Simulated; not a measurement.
# From PBE to G0W0: SnS (puckered), part 2 of 2

Aim: the quasiparticle gap of SnS (puckered), starting from PBE.

PBE, then G0W0 on it, plane waves, PAW. Known limits of the many-body steps: finite bands, screening cutoff and k mesh; no spin-orbit coupling in G0W0.

So far. Step 2 (The PBE band structure): Over mesh and path the gap is 1.059 eV, from k = (0.500, 0.000, 0.000) to k = (0.000, 0.350, 0.000). The least direct gap found is 1.395 eV, at k = (0.450, 0.000, 0.000). On the 4×6×1 mesh alone the same run gives 1.085 eV, so that mesh misses an edge of PBE: 1.085 − 1.059 = +0.026 eV. The program's warnings for this run: xc potential rough in thin density.

## Step 3: G0W0 on the 6×6×1 mesh

G0W0 replaces the xc potential by a self-energy built once from the orbitals of the start. Levels are corrected in the window of bands that the input names, at points of the mesh.

This step: G0W0 on PBE, plane waves, PAW.

The input, input.yaml:

```yaml
crystal:
  lattice:
    - [4.2770633389, 0.0, 0.0]
    - [0.0, 4.027955396, 0.0]
    - [0.0, 0.0, 40.1]
  atoms:
    - { symbol: Sn, position: [0.1001419708, 0.25, 0.394526042] }
    - { symbol: Sn, position: [0.6049063369, 0.75, 0.4670840176] }
    - { symbol: S, position: [0.5171980031, 0.75, 0.4024525329] }
    - { symbol: S, position: [0.0182043658, 0.25, 0.4589668621] }
    - { symbol: Sn, position: [0.8998580292, 0.75, 0.605473958] }
    - { symbol: Sn, position: [0.3950936631, 0.25, 0.5329159824] }
    - { symbol: S, position: [0.4828019969, 0.25, 0.5975474671] }
    - { symbol: S, position: [0.9817956342, 0.75, 0.5410331379] }
  periodic: [true, true, false]
kpoints:
  mp_grid: { grid: [6, 6, 1] }
hamiltonian:
  xc: pbe
scf:
  occupations: { method: fixed }
  convergence: { dr2_threshold: 1.0e-10 }
gw:
  n_empty_bands: 1339
  ecut_chi: 90.0
  qp_bands: [v2, c2]
  qp_kpoints: band_edges
  screening: { model: contour_deformation }
```

On the command line:

```
dft run input.yaml --threads 3 --pin off --max-ram 92160MiB --backend cuda --events-out ev --progress --plain --runs-dir out --devices 1 --max-vram 13GiB  # rebuilt from the run's record
```

Numbers of over 12 decimals in the logs are rounded to 6 here.

The program printed:

```text
GPUs: using 1 of 1 available (devices: 1).
[...]
GPU FFT provider: cuFFT
GPU libraries: cuBLAS 13.8.2, cuFFT 12.4.0, cuSOLVER 12.3.4
Crystal: 8 atoms, lattice volume = 690.836 Å³
Basis set: ecut = 420 eV, 13477 PW (Γ)
Bands: 48, of which v1, the nominal top of the filled ones, is band 40 counted from 1 (39 counted from 0)
Symmetry: 4 space group operations
[...]
k-points: 16 of 36
[...]
GPU buffer pool allocated for 218700 grid points (all kernels)
[...]
SCF iter   1: F=—  HF=-27708.529830 eV  |F-HF|=—  |Δ(HF+E_count)|=         —  Δρ=9.31e-4  dr2=1.54e-2  ethr=1.77e-3  ⟨swp⟩=7.5  Hψ=3659  notcnv=0  defer=90
[...]
SCF iter  10: F=-27708.527600 eV  HF=-27708.527600 eV  |F-HF|=1.78e-10  |Δ(HF+E_count)|=   2.00e-9  Δρ=9.84e-8  dr2=9.54e-11  ethr=1.00e-12  ⟨swp⟩=20.1  Hψ=4152  notcnv=0
SCF 1 converged in 10 iterations: F = -27708.527600 eV  dr2 = 9.54e-11
[...]
NSCF: frozen V_eff on 16 k-points
the band table was solved once the SCF had ended and its energy, with any forces and stress, was formed, with the checks that follow a solve (3928 applications of the Hamiltonian). They found nothing against the state; the energy, forces and stress were not computed again (output.eigenvalues in the input reference)
[...]
WARN: eigensolver did not converge (k=15): 2 band(s) unlocked after 6 eigensolves, warm-restarted (20 sweeps on the last) at ethr=2.75e-11 eV (storage-precision floor; scheduled 1.00e-12 eV) (lowest unlocked band 1382, counted from 0; max residual 1.44e-4 eV among the unlocked bands, 1.44e-4 eV over every band; other slots of this pass that fall short are told together in one closing line; warning suppressed until the next SCF loop or pass starts)
G₀W₀ screening: q 1/16
[... further progress lines ...]
SCF converged after 10 iterations
Free energy (F): -27708.527600 eV
[...]
Internal energy: -27708.527600 eV  (E = F + TS)
E sigma→0 (E₀):  -27708.527600 eV
Fermi energy:    -4.368401 eV
[...]
--- Band table (eV; the first three rows and the last of 16) ---
  k-point 0: bands = [... 36 lower, -6.3135, -6.2937, -4.9188, -4.8001, -3.1795, -1.8229 (-1.8229°), -1.3714 (-1.3713°), -1.2935 (-1.2935°), ... 4 higher]
  k-point 1: bands = [... 36 lower, -6.0529, -5.7197, -4.9598, -4.8714, -2.9514, -1.9773, -1.6685 (-1.6685°), -1.1597 (-1.1597°), ... 4 higher]
  k-point 2: bands = [... 36 lower, -5.6253, -5.3828, -5.0715, -4.7180, -3.2837, -2.5858, -2.2564, -2.0120, ... 4 higher]
  k-point 15: bands = [... 36 lower, -6.3738, -6.3738, -5.8823, -5.8823, -1.3410, -1.3410, -1.3028, -1.3028, ... 4 higher]
  ° read free of the cell's end (the report's vacuum.weakly_bound_levels)
--- G₀W₀: contour deformation, 7 samples at zero and on the imaginary axis and 1 off it, 36 q-points, 1339 empty bands' worth ---
  eigenvalues of the whole cell's RPA ε∞ on this k-mesh (on a slab, of 1 + 4πα/V) = 1.2569, 4.4600, 4.8905; static W/v taken at q = 0 is 0.391338
  band pass: the eigensolver left bands unlocked in 1 slot; of largest residual, k=15: 1 band unlocked, the lowest band 1383 (counted from 1), max residual 1.44e-4 eV over all its bands; `*` marks the rows of those k-points, and any row can be off: every row's sums read bands of every k-point
  bands read: the sum over 1379 bands ends inside a degenerate multiplet in 4 slots, whose members it reads at an even weight; the widest, k=3: bands 1379 to 1380 (counted from 1) at 1/2 each
  gw.qp_kpoints: band_edges: 10 of 16 stored k-points solved, in 1 pass; an edge of the gap read off the rows below is read off those points alone
    valence top: of the k-points left out ik 6 came nearest to being solved in a further pass, in band 40 (counted from 1, as in the quasiparticle table): it holds the edge there only if its correction is more favourable than any solved in that band by at least 0.702 eV; those differ by 0.170 eV
    conduction bottom: of the k-points left out ik 6 came nearest to being solved in a further pass, in band 41 (counted from 1, as in the quasiparticle table): it holds the edge there only if its correction is more favourable than any solved in that band by at least 0.518 eV; those differ by 0.092 eV
    ik  band        ε_KS         Σx   Σc(E_QP)       V_xc       Z   E_QP_lin       E_QP  E_QP is
     0    39     -4.9188   -17.0080     1.5613   -15.0036  0.7188    -5.3680    -5.3619  root
     0    40     -4.8001   -16.9274     1.3935   -15.1197  0.7208    -5.2194    -5.2143  root
     0    41     -3.1795    -6.7654    -3.1633   -10.0942  0.7632    -3.0133    -3.0140  root
     0    42     -1.8229    -5.9668    -3.2092    -9.3719  0.7565    -1.6255    -1.6270  root
     1    39     -4.9598   -16.9193     1.5319   -14.9391  0.7189    -5.4143    -5.4080  root
     1    40     -4.8714   -16.5483     1.2210   -14.9110  0.7246    -5.2928    -5.2877  root
     1    41     -2.9514    -6.7911    -3.2598   -10.2374  0.7611    -2.7640    -2.7649  root
     1    42     -1.9773    -8.6709    -3.5781   -12.4964  0.7437    -1.7281    -1.7299  root
     2    39     -5.0715   -16.1201     1.2556   -14.3851  0.7230    -5.5581    -5.5509  root
     2    40     -4.7180   -15.9673     0.7816   -14.7728  0.7372    -5.1353    -5.1310  root
     2    41     -3.2837    -8.6104    -3.1742   -11.9739  0.7572    -3.0935    -3.0943  root
     2    42     -2.5858    -8.1450    -3.4178   -11.8165  0.7510    -2.3304    -2.3322  root
     3    39     -5.0706   -15.5882     0.9804   -14.1201  0.7296    -5.5655    -5.5584  root
     3    40     -5.0706   -15.5882     0.9804   -14.1201  0.7296    -5.5655    -5.5584  root
     3    41     -2.9088    -8.2552    -3.2500   -11.7266  0.7525    -2.6862    -2.6874  root
     3    42     -2.9088    -8.2552    -3.2500   -11.7266  0.7525    -2.6862    -2.6874  root
     4    39     -5.1551   -16.6336     1.5397   -14.6312  0.7198    -5.6248    -5.6178  root
     4    40     -4.8898   -16.6738     1.3428   -14.9093  0.7213    -5.3169    -5.3115  root
     4    41     -2.9720    -7.0437    -3.2508   -10.4924  0.7602    -2.7730    -2.7740  root
     4    42     -1.8636    -8.3581    -3.5759   -12.1912  0.7457    -1.6042    -1.6064  root
     5    39     -5.0702   -16.4680     1.4131   -14.5885  0.7211    -5.5435    -5.5365  root
     5    40     -4.8255   -16.3780     1.0595   -14.9086  0.7281    -5.2402    -5.2355  root
     5    41     -2.7554    -7.3104    -3.3376   -10.8698  0.7575    -2.5324    -2.5337  root
     5    42     -2.3303    -8.2465    -3.5282   -12.0201  0.7528    -2.0831    -2.0849  root
     7    39     -5.3021   -15.8413     1.2466   -14.1106  0.7250    -5.7936    -5.7861  root
     7    40     -5.3021   -15.8413     1.2466   -14.1106  0.7250    -5.7936    -5.7861  root
     7    41     -2.8201    -8.4871    -3.3360   -12.0580  0.7541    -2.5839    -2.5852  root
     7    42     -2.8201    -8.4871    -3.3360   -12.0580  0.7541    -2.5839    -2.5852  root
     8    39     -4.7879   -16.6207     0.9731   -15.2734  0.7287    -5.1659    -5.1622  root
     8    40     -4.6428   -16.3677     0.9234   -15.0696  0.7307    -5.0211    -5.0175  root
     8    41     -2.9458    -8.3533    -3.3103   -11.8664  0.7582    -2.7420    -2.7430  root
     8    42     -2.5722    -8.3529    -3.3910   -11.9861  0.7527    -2.3285    -2.3301  root
     9    39     -5.1266   -16.0061     1.2728   -14.2610  0.7238    -5.6058    -5.5988  root
     9    40     -4.8234   -16.1998     0.9571   -14.8203  0.7305    -5.2507    -5.2458  root
     9    41     -2.6205    -8.5300    -3.3916   -12.1790  0.7546    -2.3614    -2.3631  root
     9    42     -2.3974    -7.9375    -3.4826   -11.6684  0.7527    -2.1474    -2.1491  root
    12    39     -4.8770   -15.4204     0.8320   -14.1616  0.7306    -5.3089    -5.3038  root
    12    40     -4.3684   -15.7267     0.1663   -15.2424  0.7439    -4.6887    -4.6864  root
    12    41     -2.8910    -8.8859    -3.1441   -12.2262  0.7558    -2.6939    -2.6948  root
    12    42     -2.7150    -8.7942    -3.1995   -12.2379  0.7505    -2.4693    -2.4708  root
```

It took 4.2 min on 1 × NVIDIA H100 80GB HBM3 (shared by 6 runs) with 3 threads of AMD EPYC 7R13 (Zen 3), shared host; peak memory 11 GiB; 6.9 min of CPU time.

Numbers from this step:

* bands summed: 1379
* plane waves in the screening matrix: 1335
* q-points in the mesh: 36
* G0W0 gap over the corrected points: 1.592 eV
* k of the valence top: -0.5, 0, 0
* k of the conduction bottom: 0, 0.3333, 0
* starting gap on the mesh: 1.085 eV
* Z at the valence top: 0.7439
* Z at the conduction bottom: 0.7572
* least direct G0W0 gap over the corrected points: 1.992 eV

Over 10 of 16 irreducible mesh points the G0W0 gap is 1.592 eV, from k = (-0.500, 0.000, 0.000) to k = (0.000, 0.333, 0.000). The PBE gap of this run on the mesh is 1.085 eV. The two states that bound the G0W0 gap lie that far apart at the start, so the correction of the gap is 1.592 − 1.085 = +0.507 eV. The start of this run differs from the step before in mesh (4×6×1 and 6×6×1). The program's warnings for this run: eigensolver not converged.

Labels follow the order of the start: v1 is the top filled band, c1 the lowest empty one; levels that stay degenerate share a row, the window can cut a multiplet, doubted levels are not marked in this list, bands outside the window were not corrected, and the list may be a part of the corrected levels. The levels before and after the correction (eV, zero at the valence-band top of each column):

```csv
,conduction bottom,valence top
Kohn-Sham,1.08,0.00
G0W0,1.59,0.00
```

```csv
,level,occupation,energy (eV)
Kohn-Sham,(0 0.333 0) v2,2,-0.703
Kohn-Sham,(0 0.333 0) v1,2,-0.350
Kohn-Sham,(0 0.333 0) c1,0,1.085
Kohn-Sham,(0 0.333 0) c2,0,1.783
Kohn-Sham,(-0.5 0 0) v2,2,-0.509
Kohn-Sham,(-0.5 0 0) v1,2,0.000
Kohn-Sham,(-0.5 0 0) c1,0,1.477
Kohn-Sham,(-0.5 0 0) c2,0,1.653
G0W0,(0 0.333 0) v2,2,-0.864
G0W0,(0 0.333 0) v1,2,-0.445
G0W0,(0 0.333 0) c1,0,1.592
G0W0,(0 0.333 0) c2,0,2.354
G0W0,(-0.5 0 0) v2,2,-0.617
G0W0,(-0.5 0 0) v1,2,0.000
G0W0,(-0.5 0 0) c1,0,1.992
G0W0,(-0.5 0 0) c2,0,2.216
```

The parts of the quasiparticle energy for the two states that bound the G0W0 gap, in eV on the run's own scale (QP = start + Σx + Σc − Vxc, with Σc at the quasiparticle energy):

```csv
edge,k,band,start,Σx,Σc,Vxc,Z,QP
valence top,"(-0.500, 0.000, 0.000)",40,−4.368,−15.727,0.166,−15.242,0.744,−4.686
conduction bottom,"(0.000, 0.333, 0.000)",41,−3.284,−8.610,−3.174,−11.974,0.757,−3.094
```

## Step 4: Spin-orbit coupling

This run has two-component orbitals with spin-orbit coupling.

This step: DFT, PBE with spin-orbit coupling, plane waves, PAW.

input.yaml, the sections that differ from step 3:

```yaml
kpoints:
  mp_grid: { grid: [4, 6, 1] }
  band_path:
    path:
      - [0.0, 0.0, 0.0]
      - [0.5, 0.0, 0.0]
      - [0.5, 0.5, 0.0]
      - [0.0, 0.5, 0.0]
      - [0.0, 0.35, 0.0]
      - [0.45, 0.0, 0.0]
    npoints: 1
scf:
  occupations: { method: fermi_dirac, width: 0.02 }
  n_extra_bands: 12
magnetization:
  noncollinear: true
  spin_orbit: true
output:
  eigenvalues: true
# crystal, hamiltonian: as in step 3
# gw: removed
```

The program printed:

```text
[...]
GPUs: using 1 of 1 available (devices: 1).
[...]
non-collinear run that drives no moment, with spin-orbit: no starting moment large enough to seed its density (crystal.atoms[].spin), no starting occupations that ask for one, no magnetisation constraint and no magnetic field, so the semilocal B_xc is pinned to zero
[...]
GPU FFT provider: cuFFT
GPU libraries: cuBLAS 13.8.2, cuFFT 12.4.0, cuSOLVER 12.3.4
Crystal: 8 atoms, lattice volume = 690.836 Å³
Basis set: ecut = 420 eV, 13477 PW (Γ)
Bands: 92, of which v1, the nominal top of the filled ones, is band 80 counted from 1 (79 counted from 0)
Symmetry: 4 space group operations + 4 with time reversal
[...]
k-points: 12 of 24
Projection manifold: j_resolved (fully-relativistic pseudo-atomic orbitals)
[...]
GPU buffer pool allocated for 218700 grid points (all kernels)
[...]
SCF iter   1: F=—  HF=-27718.606940 eV  |F-HF|=—  |Δ(HF+E_count)|=         —  Δρ=1.94e-2  dr2=5.56e0  dr2_m=0.00e0 (ungated)  ethr=3.10e-3  |M|=0.00e0 ∫|m|=0.00e0 μB  |m|>n=0.0e0 m-floor=0.0e0 τ_xc=0.0e0  β_m=0.30  ⟨swp⟩=11.2  Hψ=3454  notcnv=0
[...]
spin=Noncollinear: Resta preconditioning applied to the charge; magnetization (m_x, m_y, m_z) channels mix plain (no charge-response kernel on spin).
SCF iter   2: F=—  HF=-27717.246950 eV  |F-HF|=—  |Δ(HF+E_count)|=    1.36e0  Δρ=9.44e-3  dr2=8.81e-1  dr2_m=0.00e0 (ungated)  ethr=3.10e-3  |M|=0.00e0 ∫|m|=0.00e0 μB  |m|>n=0.0e0 m-floor=0.0e0 τ_xc=0.0e0  β_m=0.38  ⟨swp⟩=3.4  Hψ=931  notcnv=0  defer=66
[...]
SCF iter  10: F=-27717.087310 eV  HF=-27717.087310 eV  |F-HF|=3.04e-8  |Δ(HF+E_count)|=   9.42e-8  Δρ=2.06e-6  dr2=2.16e-8  dr2_m=0.00e0 (ungated)  ethr=1.25e-10  |M|=0.00e0 ∫|m|=0.00e0 μB  |m|>n=0.0e0 m-floor=0.0e0 τ_xc=0.0e0  ⟨swp⟩=18.2  Hψ=2842  notcnv=0
SCF 1 converged in 10 iterations: F = -27717.087310 eV  dr2 = 2.16e-8
[...]
SCF converged after 10 iterations
Magnetization: |M| = 0.0000 μB,  M = (+0.0000, +0.0000, +0.0000) μB
Absolute magnetization: 0.0000 μB (∫|m|)
  site 0: m = (+0.0000, +0.0000, +0.0000) μB, |m| = 0.0000 μB  (R = 1.08 Å)
  site 1: m = (+0.0000, +0.0000, +0.0000) μB, |m| = 0.0000 μB  (R = 1.08 Å)
  site 2: m = (+0.0000, +0.0000, +0.0000) μB, |m| = 0.0000 μB  (R = 1.08 Å)
  site 3: m = (+0.0000, +0.0000, +0.0000) μB, |m| = 0.0000 μB  (R = 1.08 Å)
  site 4: m = (+0.0000, +0.0000, +0.0000) μB, |m| = 0.0000 μB  (R = 1.08 Å)
  site 5: m = (+0.0000, +0.0000, +0.0000) μB, |m| = 0.0000 μB  (R = 1.08 Å)
  site 6: m = (+0.0000, +0.0000, +0.0000) μB, |m| = 0.0000 μB  (R = 1.08 Å)
  site 7: m = (+0.0000, +0.0000, +0.0000) μB, |m| = 0.0000 μB  (R = 1.08 Å)
Free energy (F): -27717.087310 eV
[...]
Internal energy: -27717.087310 eV  (E = F + TS)
E sigma→0 (E₀):  -27717.087310 eV
Fermi energy:    -3.848955 eV
[...]
--- Band table (eV; the first three rows and the last of 12) ---
  k-point 0: bands = [... 76 lower, -4.9242, -4.9242, -4.8052, -4.8052, -3.2024, -3.2024, -1.8483 (-1.8483°), -1.8483 (-1.8483°), ... 8 higher]
  k-point 1: bands = [... 76 lower, -4.9641, -4.9641, -4.8751, -4.8751, -2.9838, -2.9838, -1.9942, -1.9942, ... 8 higher]
  k-point 2: bands = [... 76 lower, -5.0734, -5.0734, -4.7226, -4.7226, -3.3121, -3.3121, -2.6277, -2.6277, ... 8 higher]
  k-point 11: bands = [... 76 lower, -5.8872, -5.8872, -5.8872, -5.8872, -1.4006, -1.4006, -1.4006, -1.4006, ... 8 higher]
  ° read free of the cell's end (the report's vacuum.weakly_bound_levels)
```

Elapsed: 9.8 s, on 1 × NVIDIA H100 80GB HBM3 (shared by 6 runs) with 3 threads; peak memory 1.3 GiB.

Numbers from this step:

* gap: 1.036 eV
* valence top at: X
* conduction bottom at: k = (0.000, 0.350, 0.000)
* least direct gap: 1.348 eV
* cell height: 40.1 Å
* thickness between outer atoms: 8.459 Å
* ionisation potential (top face): 4.372 eV
* electron affinity (top face): 3.336 eV

Over mesh and listed points the gap is 1.036 eV, from k = (0.500, 0.000, 0.000) to k = (0.000, 0.350, 0.000). The least direct gap found is 1.348 eV, at k = (0.450, 0.000, 0.000). On the 4×6×1 mesh alone the same run gives 1.060 eV, so that mesh misses an edge of PBE+SOC: 1.060 − 1.036 = +0.024 eV. PBE+SOC against PBE: 1.036 − 1.059 = −0.023 eV, with the same mesh, set of files (read in its fully relativistic form for the spin-orbit run) and cutoff, and both edges at the same k points. The spin-orbit run sees mesh and listed points alone, so its gap is an upper bound: the coupling can move an edge off these points, and the change over the zone, its sign included where it is small, is not known.

## Step 5: The runs together

Each gap is the least one over the points named; times are wall times on shared hosts, not benchmarks. A G0W0 time includes the run's own self-consistent start. Runs with listed points see these and the mesh alone, so an edge that moves elsewhere is missed. Rows marked * are further runs, not shown as steps, whose inputs differ from the G0W0 step on the same start in the columns given; solver thresholds can differ too. Symmetry makes (0.500, 0.000, 0.000) and (-0.500, 0.000, 0.000) one point.

```csv
level,mesh,"files, cutoff","bands summed, screening",points,gap (eV),valence top,conduction bottom,least direct gap (eV),time
PBE,4×6×1,"soft_2 PAW, 420 eV",-,mesh and path,1.059,"(0.500, 0.000, 0.000)","(0.000, 0.350, 0.000)",1.395,8.8 s
PBE+SOC,4×6×1,"soft_2 PAW, 420 eV",-,mesh and listed points,1.036,"(0.500, 0.000, 0.000)","(0.000, 0.350, 0.000)",1.348,9.8 s
G0W0@PBE*,6×6×1,"soft_2 PAW, 420 eV","594, 50 eV",10 of 16 irreducible mesh points,1.467,"(-0.500, 0.000, 0.000)","(0.000, 0.333, 0.000)",1.894,84 s
G0W0@PBE,6×6×1,"soft_2 PAW, 420 eV","1379, 90 eV",10 of 16 irreducible mesh points,1.592,"(-0.500, 0.000, 0.000)","(0.000, 0.333, 0.000)",1.992,4.2 min
```

## Step 6: Outcome

```yaml
pbe_gap_over_mesh_and_path: 1.059 eV, from k = (0.500, 0.000, 0.000) to k = (0.000, 0.350, 0.000)
g0w0_pbe_gap_over_10_of_16_irreducible_mesh_points: 1.592 eV, from k = (-0.500, 0.000, 0.000) to k = (0.000, 0.333, 0.000)
pbe_soc_gap_over_mesh_and_listed_points: 1.036 eV
gw_settings: 6×6×1 mesh, 1339 empty bands, screening to 90 eV
known_limits: finite bands, screening cutoff and k mesh; no spin-orbit coupling in G0W0
```

**Reading.** Over 10 of 16 irreducible mesh points the G0W0 gap is 1.592 eV, from k = (-0.500, 0.000, 0.000) to k = (0.000, 0.333, 0.000). The PBE gap of this run on the mesh is 1.085 eV. The two states that bound the G0W0 gap lie that far apart at the start, so the correction of the gap is 1.592 − 1.085 = +0.507 eV. The valence state moves by −4.686 − (−4.368) = −0.318 eV and the conduction state by −3.094 − (−3.284) = +0.190 eV, on the run's own scale; with 594 bands the edge states move by −0.004 and +0.379 eV, so the split between the edges depends on the bands and cutoff. Over mesh and path, PBE puts the conduction bottom at k = (0.000, 0.350, 0.000), where no G0W0 correction was computed. The G0W0 gap over the whole zone is therefore not known from this run; at its settings it can only be equal to or under the 1.592 eV found, and no correction is carried over from another point. For the start itself the gap is 1.059 eV over mesh and path and 1.085 eV on the mesh of the G0W0 run, in runs that differ in mesh (4×6×1 and 6×6×1). From 594 bands and 50 eV to 1379 bands and 90 eV the gap moves by 1.592 − 1.467 = +0.125 eV; bands and screening cutoff rise together, so their parts are not told apart. Two runs can't test a law of convergence, so the limit is not known. PBE+SOC against PBE: 1.036 − 1.059 = −0.023 eV, with the same mesh, set of files (read in its fully relativistic form for the spin-orbit run) and cutoff, and both edges at the same k points. The spin-orbit run sees mesh and listed points alone, so its gap is an upper bound: the coupling can move an edge off these points, and the change over the zone, its sign included where it is small, is not known. What spin-orbit coupling does to the G0W0 levels was not computed, so no sum with the G0W0 gap is formed. For the G0W0 step: the program's warnings for this run: eigensolver not converged. The G0W0 runs are scalar-relativistic. No pair of G0W0 runs that differ in the mesh alone is shown (6×6×1 is a supercell whose nearest images lie 24 Å apart), so the error from the mesh is not known here. G0W0 is shown with one set of atomic data (soft_2 PAW), so the error from the files is not known here.

[Paths, hosts, dates, memory and timing lines, banners, echoed tables and standing remarks are left out of the program output.]

[Logs are printed without paths, hosts, clocks, repeated set-up lines and the standing remarks that a program may print on its own settings, such as how far it seeks lower states.]

[Runs of the session that timed out or met a known fault of the program may be left out.]

[Cells called generated may have been cut or substituted from an entry of the Crystallography Open Database or the Materials Project.]

[Hosts, paths, dates, database ids (printed as entryN), source tags and the programs' standing remarks are cut or masked in the printed files.]
